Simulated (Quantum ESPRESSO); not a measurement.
# BaZrO3, cubic perovskite type, strained in the (001) plane: a series in biaxial strain in the plane, part 2 of 6

Aim: how the results for BaZrO3, cubic perovskite type, strained in the (001) plane change with biaxial strain in the plane.

Quantum ESPRESSO 7.5; plane-wave DFT, PBE, PseudoDojo norm-conserving pseudopotentials.

So far. Step 2 (Variable-cell relaxation of the reference):  The last row is no step: it is a fresh SCF in the final cell with a new plane-wave basis, +0 meV from the row before.

### Step 3. Relaxing cell and ions, -4 %

What the set-up leaves free in this member is relaxed.

The input, m0.relax.in:

```
&control
  prefix = 'm0.relax'
  outdir = './out'
  pseudo_dir = './pseudo'
  nstep = 40
  forc_conv_thr = 0.001
  calculation = 'vc-relax'
/
&system
  ibrav = 0
  nat = 5
  ntyp = 3
  ecutwfc = 90
  ecutrho = 360
  occupations = 'fixed'
/
&electrons
  conv_thr = 1e-10
  mixing_beta = 0.6
  electron_maxstep = 120
/
&ions
/
&cell
  cell_dofree = 'z'
  press_conv_thr = 0.3
/
ATOMIC_SPECIES
  Ba  137.3270  Ba.dojo-sr-pbe-0.4.1-standard.upf
  O   15.9990  O.dojo-sr-pbe-0.4.1-standard.upf
  Zr  91.2240  Zr.dojo-sr-pbe-0.4.1-standard.upf
CELL_PARAMETERS angstrom
  4.05935656128000 0.00000000000000 0.00000000000000
  0.00000000000000 4.05935656128000 0.00000000000000
  0.00000000000000 0.00000000000000 4.22849641800000
ATOMIC_POSITIONS crystal
  Ba  0.000000000000 0.000000000000 0.000000000000
  O   0.500000000000 0.500000000000 0.000000000000
  Zr  0.500000000000 0.500000000000 0.500000000000
  O   0.500000000000 0.000000000000 0.500000000000
  O   0.000000000000 0.500000000000 0.500000000000
K_POINTS automatic
  6 6 6 0 0 0
```

Started as:

```console
$ OMP_NUM_THREADS=1 mpirun -n 4 pw.x -nk 4 -in m0.relax.in > m0.relax.out
```

What it wrote:

```text
[banner, memory and clock lines left out]
Program PWSCF v.7.5 starts
[citation notice left out]

[...]
Message from routine setup:
[...]
bravais-lattice index     =            0
     lattice parameter (alat)  =       7.6711  a.u.
     unit-cell volume          =     470.2155 (a.u.)^3
     number of atoms/cell      =            5
     number of atomic types    =            3
     number of electrons       =        40.00
     number of Kohn-Sham states=           20
     kinetic-energy cutoff     =      90.0000  Ry
     charge density cutoff     =     360.0000  Ry
     scf convergence threshold =      1.0E-10
     mixing beta               =       0.6000
     number of iterations used =            8  plain     mixing
     energy convergence thresh.=      1.0E-04
     force convergence thresh. =      1.0E-03
     press convergence thresh. =      3.0E-01
     Exchange-correlation= PBE
                           (   1   4   3   4   0   0   0)
     nstep                     =           40

[...]
PseudoPot. # 1 for Ba read from file:
     ./pseudo/Ba.dojo-sr-pbe-0.4.1-standard.upf
     Pseudo is Norm-conserving + core correction, Zval = 10.0
     Generated using ONCVPSP code by D. R. Hamann
     Using radial grid of 1958 points,  6 beta functions with:
                l(1) =   0
                l(2) =   0
                l(3) =   1
                l(4) =   1
                l(5) =   2
                l(6) =   2

     PseudoPot. # 2 for O  read from file:
     ./pseudo/O.dojo-sr-pbe-0.4.1-standard.upf
     Pseudo is Norm-conserving + core correction, Zval =  6.0
     Generated using ONCVPSP code by D. R. Hamann
     Using radial grid of  936 points,  5 beta functions with:
                l(1) =   0
                l(2) =   0
                l(3) =   1
                l(4) =   1
                l(5) =   2

     PseudoPot. # 3 for Zr read from file:
     ./pseudo/Zr.dojo-sr-pbe-0.4.1-standard.upf
     Pseudo is Norm-conserving + core correction, Zval = 12.0
     Generated using ONCVPSP code by D. R. Hamann
     Using radial grid of 1622 points,  6 beta functions with:
                l(1) =   0
                l(2) =   0
                l(3) =   1
                l(4) =   1
                l(5) =   2
                l(6) =   2

     atomic species   valence    mass     pseudopotential
     Ba               10.00   137.32700     Ba( 1.00)
     O                 6.00    15.99900     O ( 1.00)
     Zr               12.00    91.22400     Zr( 1.00)

     16 Sym. Ops., with inversion, found

[...]
number of k points=    40
[...]
Dense  grid:    54245 G-vectors     FFT dimensions: (  48,  48,  50)

     Initial potential from superposition of free atoms

     starting charge      39.9811, renormalised to      40.0000
     Starting wfcs are   27 randomized atomic wfcs

     per-process dynamical memory:    59.8 Mb

     Self-consistent Calculation

     iteration #  1     ecut=    90.00 Ry     beta= 0.60
     Davidson diagonalization with overlap
     ethr =  1.00E-02,  avg # of iterations =  1.9

     total energy              =    -256.62613706 Ry
     estimated scf accuracy    <       1.59377769 Ry

     iteration #  2     ecut=    90.00 Ry     beta= 0.60
[...]
total energy              =    -257.11209926 Ry
     estimated scf accuracy    <       1.37705774 Ry

     iteration #  3     ecut=    90.00 Ry     beta= 0.60
[...]
total energy              =    -257.31772816 Ry
     estimated scf accuracy    <       0.03090741 Ry

     iteration #  4     ecut=    90.00 Ry     beta= 0.60
[...]
total energy              =    -257.35239518 Ry
     estimated scf accuracy    <       0.07264841 Ry

     iteration #  5     ecut=    90.00 Ry     beta= 0.60
[...]
total energy              =    -257.34765647 Ry
     estimated scf accuracy    <       0.02989110 Ry

     iteration #  6     ecut=    90.00 Ry     beta= 0.60
[...]
total energy              =    -257.34580253 Ry
     estimated scf accuracy    <       0.00810369 Ry

[...]
iteration # 13     ecut=    90.00 Ry     beta= 0.60
[...]
total energy              =    -257.34889866 Ry
     estimated scf accuracy    <       0.00000001 Ry

     iteration # 14     ecut=    90.00 Ry     beta= 0.60
[...]
total energy              =    -257.34889866 Ry
     estimated scf accuracy    <          1.2E-09 Ry

     iteration # 15     ecut=    90.00 Ry     beta= 0.60
[...]
total energy              =    -257.34889866 Ry
     estimated scf accuracy    <          1.6E-09 Ry

     iteration # 16     ecut=    90.00 Ry     beta= 0.60
[...]
End of self-consistent calculation

          k = 0.0000 0.0000 0.0000 (  6813 PWs)   bands (ev):

   -35.9656 -14.4308 -14.2450 -14.2450 -14.1683  -5.7576  -5.5720  -5.3116
     0.3686   0.4721   0.4721   9.1939   9.3803   9.3803   9.5242   9.7072
     9.7072  10.4742  10.5947  10.5947

          k = 0.0000 0.0000 0.1600 (  6784 PWs)   bands (ev):

   -35.9648 -14.4976 -14.2434 -14.2434 -14.1444  -5.8220  -5.5668  -5.0938
     0.4518   0.4865   0.4865   8.8090   9.2360   9.2360   9.3432   9.5398
     9.5398   9.7980  10.5193  10.5193

[...]
highest occupied level (ev):    10.7368

!    total energy              =    -257.34889866 Ry
     estimated scf accuracy    <          3.2E-12 Ry

     The total energy is the sum of the following terms:
     one-electron contribution =     -45.20045258 Ry
     hartree contribution      =      48.45908145 Ry
     xc contribution           =     -59.01880586 Ry
     ewald contribution        =    -201.58872167 Ry

     convergence has been achieved in  16 iterations

     Forces acting on atoms (cartesian axes, Ry/au):

     atom    1 type  1   force =     0.00000000    0.00000000    0.00000000
     atom    2 type  2   force =     0.00000000    0.00000000    0.00000000
     atom    3 type  3   force =     0.00000000    0.00000000    0.00000000
     atom    4 type  2   force =     0.00000000    0.00000000    0.00000000
     atom    5 type  2   force =     0.00000000    0.00000000    0.00000000

     Total force =     0.000000     Total SCF correction =     0.000000

     Computing stress (Cartesian axis) and pressure

          total   stress  (Ry/bohr**3)                   (kbar)     P=      151.27
   0.00129156   0.00000000   0.00000000          190.00        0.00        0.00
   0.00000000   0.00129156   0.00000000            0.00      190.00        0.00
   0.00000000   0.00000000   0.00050190            0.00        0.00       73.83

     BFGS Geometry Optimization
     Energy error            =      2.9E-03 Ry
     Gradient error          =      0.0E+00 Ry/Bohr
     Cell gradient error     =      7.4E+01 kbar

     number of scf cycles    =   1
     number of bfgs steps    =   0

     enthalpy           new  =    -257.3488986621 Ry

     new trust radius        =       0.0544171805 bohr
     new conv_thr            =            1.0E-10 Ry

     new unit-cell volume =    476.11556 a.u.^3 (    70.55305 Ang^3 )
     density =      6.50884 g/cm^3

CELL_PARAMETERS (angstrom)
   4.059356561   0.000000000   0.000000000
   0.000000000   4.059356561   0.000000000
   0.000000000   0.000000000   4.281553520

ATOMIC_POSITIONS (crystal)
Ba               0.0000000000        0.0000000000        0.0000000000
O                0.5000000000        0.5000000000        0.0000000000
Zr               0.5000000000        0.5000000000        0.5000000000
O                0.5000000000        0.0000000000        0.5000000000
O                0.0000000000        0.5000000000        0.5000000000

[...]
NEW-OLD atomic charge density approx. for the potential
     New effective cutoffs (rho, wfc):  359.18   89.98

     per-process dynamical memory:    75.1 Mb

[...]
!    total energy              =    -257.35104630 Ry
[...]
Total force =     0.000000     Total SCF correction =     0.000000
[...]
number of bfgs steps    =   1
[...]
new trust radius        =       0.0464463619 bohr
[...]
!    total energy              =    -257.35169156 Ry
[...]
Total force =     0.000000     Total SCF correction =     0.000000
[...]
number of bfgs steps    =   2
[...]
new trust radius        =       0.0059908481 bohr
[...]
!    total energy              =    -257.35170083 Ry
[...]
Total force =     0.000000     Total SCF correction =     0.000000
[...]
Self-consistent Calculation

     iteration #  1     ecut=    90.00 Ry     beta= 0.60
     Davidson diagonalization with overlap
     ethr =  1.00E-06,  avg # of iterations =  8.0

     total energy              =    -256.69830731 Ry
     estimated scf accuracy    <       1.51625238 Ry

[...]
iteration # 16     ecut=    90.00 Ry     beta= 0.60
[...]
End of self-consistent calculation

          k = 0.0000 0.0000 0.0000 (  6965 PWs)   bands (ev):

   -36.4466 -14.8418 -14.7027 -14.7027 -14.6033  -6.1124  -5.9136  -5.4935
    -0.0670   0.0856   0.0856   8.7413   9.0153   9.0153   9.1742   9.4638
     9.4638  10.0792  10.2433  10.2433

          k = 0.0000 0.0000 0.1561 (  6981 PWs)   bands (ev):

   -36.4461 -14.9009 -14.7015 -14.7015 -14.5743  -6.1699  -5.9096  -5.3197
     0.0140   0.0966   0.0966   8.4143   8.8915   8.8915   9.0162   9.3283
     9.3283   9.4397  10.1677  10.1677

[...]
highest occupied level (ev):    10.4278

!    total energy              =    -257.35170510 Ry
     estimated scf accuracy    <          1.6E-13 Ry

     The total energy is the sum of the following terms:
     one-electron contribution =     -47.68947502 Ry
     hartree contribution      =      49.11534783 Ry
     xc contribution           =     -58.93869973 Ry
     ewald contribution        =    -199.83887818 Ry

     convergence has been achieved in  16 iterations

     Forces acting on atoms (cartesian axes, Ry/au):

     atom    1 type  1   force =     0.00000000    0.00000000    0.00000000
     atom    2 type  2   force =     0.00000000    0.00000000    0.00000000
     atom    3 type  3   force =     0.00000000    0.00000000    0.00000000
     atom    4 type  2   force =     0.00000000    0.00000000    0.00000000
     atom    5 type  2   force =     0.00000000    0.00000000    0.00000000

     Total force =     0.000000     Total SCF correction =     0.000000

     Computing stress (Cartesian axis) and pressure

          total   stress  (Ry/bohr**3)                   (kbar)     P=      109.10
   0.00111142   0.00000000   0.00000000          163.50        0.00        0.00
   0.00000000   0.00111142   0.00000000            0.00      163.50        0.00
   0.00000000   0.00000000   0.00000207            0.00        0.00        0.31

[...]
```

It took 2.5 min on 4 MPI ranks of Arm Neoverse V1, shared host; peak memory 0.43 GiB.

Relaxation path:

| step | energy less that of the first step (eV) | largest force (eV/Å) | volume (Å³) |
| --- | --- | --- | --- |
| 1 | 0.0000 | 0.0000 | 69.68 |
| 2 | -0.0292 | 0.0000 | 70.55 |
| 3 | -0.0380 | 0.0000 | 71.30 |
| 4 | -0.0381 | 0.0000 | 71.40 |
| 5 | -0.0382 | 0.0000 | 71.40 |

| conventional cell, symmetrised | before | after | change |
| --- | --- | --- | --- |
| a (Å) | 4.059 | 4.059 | -0.0 % |
| b (Å) | 4.059 | 4.059 | -0.0 % |
| c (Å) | 4.228 | 4.333 | +2.5 % |
| volume (Å³/atom) | 13.94 | 14.28 | +2.5 % |

Final coordinates:

```xyz
5
Lattice="4.0594 0.0000 0.0000 0.0000 4.0594 0.0000 0.0000 0.0000 4.3330" Properties=species:S:1:pos:R:3 pbc="T T T"
Ba    0.0000    0.0000    0.0000
O     2.0297    2.0297    0.0000
Zr    2.0297    2.0297    2.1665
O     2.0297    0.0000    2.1665
O     0.0000    2.0297    2.1665
```

 The last row is no step: it is a fresh SCF in the final cell with a new plane-wave basis, -0 meV from the row before.

Numbers from this step:

| Quantity | Value |
| --- | --- |
| free energy | -3501.4483 eV |
| valence top, on the run's zero | 10.43 eV |

### Step 4. Ground state, -4 %

The self-consistent run of this member.

The input, m0.scf.in:

```
&control
  prefix = 'm0.scf'
  outdir = './out'
  pseudo_dir = './pseudo'
  calculation = 'scf'
  tprnfor = .true.
/
&system
  ibrav = 0
  nat = 5
  ntyp = 3
  ecutwfc = 72
  ecutrho = 288
  occupations = 'fixed'
  nbnd = 24
/
&electrons
  conv_thr = 1e-09
  mixing_beta = 0.6
  electron_maxstep = 120
/
ATOMIC_SPECIES
  Ba  137.3270  Ba.dojo-sr-pbe-0.4.1-standard.upf
  O   15.9990  O.dojo-sr-pbe-0.4.1-standard.upf
  Zr  91.2240  Zr.dojo-sr-pbe-0.4.1-standard.upf
CELL_PARAMETERS angstrom
  4.05935656100000 0.00000000000000 0.00000000000000
  0.00000000000000 4.05935656100000 0.00000000000000
  0.00000000000000 0.00000000000000 4.33303108900000
ATOMIC_POSITIONS crystal
  Ba  0.000000000000 0.000000000000 0.000000000000
  O   0.500000000000 0.500000000000 0.000000000000
  Zr  0.500000000000 0.500000000000 0.500000000000
  O   0.500000000000 0.000000000000 0.500000000000
  O   0.000000000000 0.500000000000 0.500000000000
K_POINTS automatic
  6 6 6 0 0 0
```

Started as:

```console
$ OMP_NUM_THREADS=1 mpirun -n 4 pw.x -nk 4 -in m0.scf.in > m0.scf.out
```

What it wrote:

```text
[banner, memory and clock lines left out]
Program PWSCF v.7.5 starts
[citation notice left out]

[...]
Message from routine setup:
[...]
bravais-lattice index     =            0
     lattice parameter (alat)  =       7.6711  a.u.
     unit-cell volume          =     481.8400 (a.u.)^3
     number of atoms/cell      =            5
     number of atomic types    =            3
     number of electrons       =        40.00
     number of Kohn-Sham states=           24
     kinetic-energy cutoff     =      72.0000  Ry
     charge density cutoff     =     288.0000  Ry
     scf convergence threshold =      1.0E-09
     mixing beta               =       0.6000
     number of iterations used =            8  plain     mixing
     Exchange-correlation= PBE
                           (   1   4   3   4   0   0   0)

[...]
PseudoPot. # 1 for Ba read from file:
     ./pseudo/Ba.dojo-sr-pbe-0.4.1-standard.upf
     Pseudo is Norm-conserving + core correction, Zval = 10.0
     Generated using ONCVPSP code by D. R. Hamann
     Using radial grid of 1958 points,  6 beta functions with:
                l(1) =   0
                l(2) =   0
                l(3) =   1
                l(4) =   1
                l(5) =   2
                l(6) =   2

     PseudoPot. # 2 for O  read from file:
     ./pseudo/O.dojo-sr-pbe-0.4.1-standard.upf
     Pseudo is Norm-conserving + core correction, Zval =  6.0
     Generated using ONCVPSP code by D. R. Hamann
     Using radial grid of  936 points,  5 beta functions with:
                l(1) =   0
                l(2) =   0
                l(3) =   1
                l(4) =   1
                l(5) =   2

     PseudoPot. # 3 for Zr read from file:
     ./pseudo/Zr.dojo-sr-pbe-0.4.1-standard.upf
     Pseudo is Norm-conserving + core correction, Zval = 12.0
     Generated using ONCVPSP code by D. R. Hamann
     Using radial grid of 1622 points,  6 beta functions with:
                l(1) =   0
                l(2) =   0
                l(3) =   1
                l(4) =   1
                l(5) =   2
                l(6) =   2

     atomic species   valence    mass     pseudopotential
     Ba               10.00   137.32700     Ba( 1.00)
     O                 6.00    15.99900     O ( 1.00)
     Zr               12.00    91.22400     Zr( 1.00)

     16 Sym. Ops., with inversion, found

[...]
number of k points=    40
[...]
Dense  grid:    39733 G-vectors     FFT dimensions: (  45,  45,  45)

     Check: negative core charge=   -0.000003

     Initial potential from superposition of free atoms

     starting charge      39.9811, renormalised to      40.0000
     Starting wfcs are   27 randomized atomic wfcs

     per-process dynamical memory:    47.9 Mb

     Self-consistent Calculation

     iteration #  1     ecut=    72.00 Ry     beta= 0.60
     Davidson diagonalization with overlap
     ethr =  1.00E-02,  avg # of iterations =  3.7

     total energy              =    -256.62680325 Ry
     estimated scf accuracy    <       1.59839151 Ry

     iteration #  2     ecut=    72.00 Ry     beta= 0.60
[...]
total energy              =    -256.99156293 Ry
     estimated scf accuracy    <       1.83222650 Ry

     iteration #  3     ecut=    72.00 Ry     beta= 0.60
[...]
total energy              =    -257.34104941 Ry
     estimated scf accuracy    <       0.01629143 Ry

     iteration #  4     ecut=    72.00 Ry     beta= 0.60
[...]
total energy              =    -257.34694875 Ry
     estimated scf accuracy    <       0.01155774 Ry

     iteration #  5     ecut=    72.00 Ry     beta= 0.60
[...]
total energy              =    -257.34961576 Ry
     estimated scf accuracy    <       0.00165350 Ry

     iteration #  6     ecut=    72.00 Ry     beta= 0.60
[...]
total energy              =    -257.34961048 Ry
     estimated scf accuracy    <       0.00056669 Ry

[...]
iteration # 10     ecut=    72.00 Ry     beta= 0.60
[...]
total energy              =    -257.34971347 Ry
     estimated scf accuracy    <       0.00000007 Ry

     iteration # 11     ecut=    72.00 Ry     beta= 0.60
[...]
total energy              =    -257.34971347 Ry
     estimated scf accuracy    <       0.00000011 Ry

     iteration # 12     ecut=    72.00 Ry     beta= 0.60
[...]
total energy              =    -257.34971349 Ry
     estimated scf accuracy    <          2.4E-09 Ry

     iteration # 13     ecut=    72.00 Ry     beta= 0.60
[...]
End of self-consistent calculation

          k = 0.0000 0.0000 0.0000 (  4979 PWs)   bands (ev):

   -36.4466 -14.8418 -14.7027 -14.7027 -14.6034  -6.1144  -5.9157  -5.4957
    -0.0669   0.0857   0.0857   8.7408   9.0150   9.0150   9.1737   9.4632
     9.4632  10.0790  10.2426  10.2426  13.5551  13.5551  13.8401  14.8316

          k = 0.0000 0.0000 0.1561 (  4982 PWs)   bands (ev):

   -36.4461 -14.9009 -14.7015 -14.7015 -14.5744  -6.1719  -5.9117  -5.3218
     0.0140   0.0967   0.0967   8.4141   8.8911   8.8911   9.0157   9.3278
     9.3278   9.4390  10.1669  10.1669  13.9152  14.0811  14.0811  15.2084

[...]
highest occupied, lowest unoccupied level (ev):    10.4276   13.5551

!    total energy              =    -257.34971349 Ry
     estimated scf accuracy    <          7.8E-10 Ry

     The total energy is the sum of the following terms:
     one-electron contribution =     -47.68685393 Ry
     hartree contribution      =      49.11321052 Ry
     xc contribution           =     -58.93719189 Ry
     ewald contribution        =    -199.83887819 Ry

     convergence has been achieved in  13 iterations

     Forces acting on atoms (cartesian axes, Ry/au):

     atom    1 type  1   force =     0.00000000    0.00000000    0.00000000
     atom    2 type  2   force =     0.00000000    0.00000000    0.00000000
     atom    3 type  3   force =     0.00000000    0.00000000    0.00000000
     atom    4 type  2   force =     0.00000000    0.00000000    0.00000000
     atom    5 type  2   force =     0.00000000    0.00000000    0.00000000

     Total force =     0.000000     Total SCF correction =     0.000000

[...]
```

Elapsed: 29 s, on 4 MPI ranks; peak memory 0.37 GiB.

Numbers from this step:

| Quantity | Value |
| --- | --- |
| free energy | -3501.4212 eV |
| conduction bottom, on the run's zero | 13.56 eV |
| gap by band count | 3.128 eV |

[end of part 2 of 6]

[Logs are printed without paths, hosts, clocks, repeated set-up lines and the standing remarks that a program may print on its own settings, such as how far it seeks lower states.]

[Hosts, paths, dates, database ids (printed as entryN), source tags and the programs' standing remarks are cut or masked in the printed files.]

[Maps of the electrostatic potential energy from the unnamed code leave out the sawtooth potential of an applied field or a dipole correction, so their vacuum need not be flat; planar profiles and work functions include it.]
